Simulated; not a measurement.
Computed results, one entry a study.

```
Simulated STM of Mo2CO2 MXene, 2 layers, AA
1.0
     3.05237    0.00000    0.00000
    -1.52619    2.64343    0.00000
     0.00000    0.00000   28.08443
O Mo C
4 4 2
Direct
  0.33333 0.66667 0.30266
  0.66667 0.33333 0.45885
  0.33333 0.66667 0.54115
  0.66667 0.33333 0.69734
  0.66667 0.33333 0.34134
  0.33333 0.66667 0.42026
  0.66667 0.33333 0.57974
  0.33333 0.66667 0.65866
  0.00000 0.00000 0.38081
  0.00000 0.00000 0.61919
# method: plane-wave DFT, LDA, built-in PAW; Tersoff-Hamann images (and 1 further level or step)
# program: unnamed code
# settings of one run: cutoff 420 eV, 24×24×1 k-mesh, Fermi-Dirac occupations, smearing width 0.05 eV, surface Mo2CO2 MXene, 2 layers, AA, biases (-1, -1.5, -2.5, 1, 1.5, 2.5) V, heights (3.5) Å
# cost: 3 runs, 5 min in all on 2 threads of Arm Neoverse V1, shared host (the runs of this entry)
# notes: This run has no spin polarisation, although Mo can carry a moment. The program’s warnings: xc potential rough in thin density. The main runs have no spin polarisation; a magnetic state could lie lower and would change these results. Spin-orbit coupling is left out, which matters for the bands of elements this heavy. The MXene’s terminations sit over the metal atoms of its far layer; the site over carbon or nitrogen, which some compounds prefer, was not run.
# work function: 6.47 eV
# filled states, sample bias -1 V, setpoint the mean density at 3.5 Å: corrugation 0.16 Å, highest over O
# filled states, sample bias -1.5 V, setpoint the mean density at 3.5 Å: corrugation 0.15 Å, highest over O
# filled states, sample bias -2.5 V, setpoint the mean density at 3.5 Å: corrugation 0.18 Å, highest over O
# empty states, sample bias +1 V, setpoint the mean density at 3.5 Å: corrugation 0.12 Å, highest over O
# empty states, sample bias +1.5 V, setpoint the mean density at 3.5 Å: corrugation 0.12 Å, highest over O
# empty states, sample bias +2.5 V, setpoint the mean density at 3.5 Å: corrugation 0.061 Å, highest over O
```

[Logs are printed without paths, hosts, clocks, repeated set-up lines and the standing remarks that a program may print on its own settings, such as how far it seeks lower states.]

[Hosts, paths, dates, database ids (printed as entryN), source tags and the programs' standing remarks are cut or masked in the printed files.]
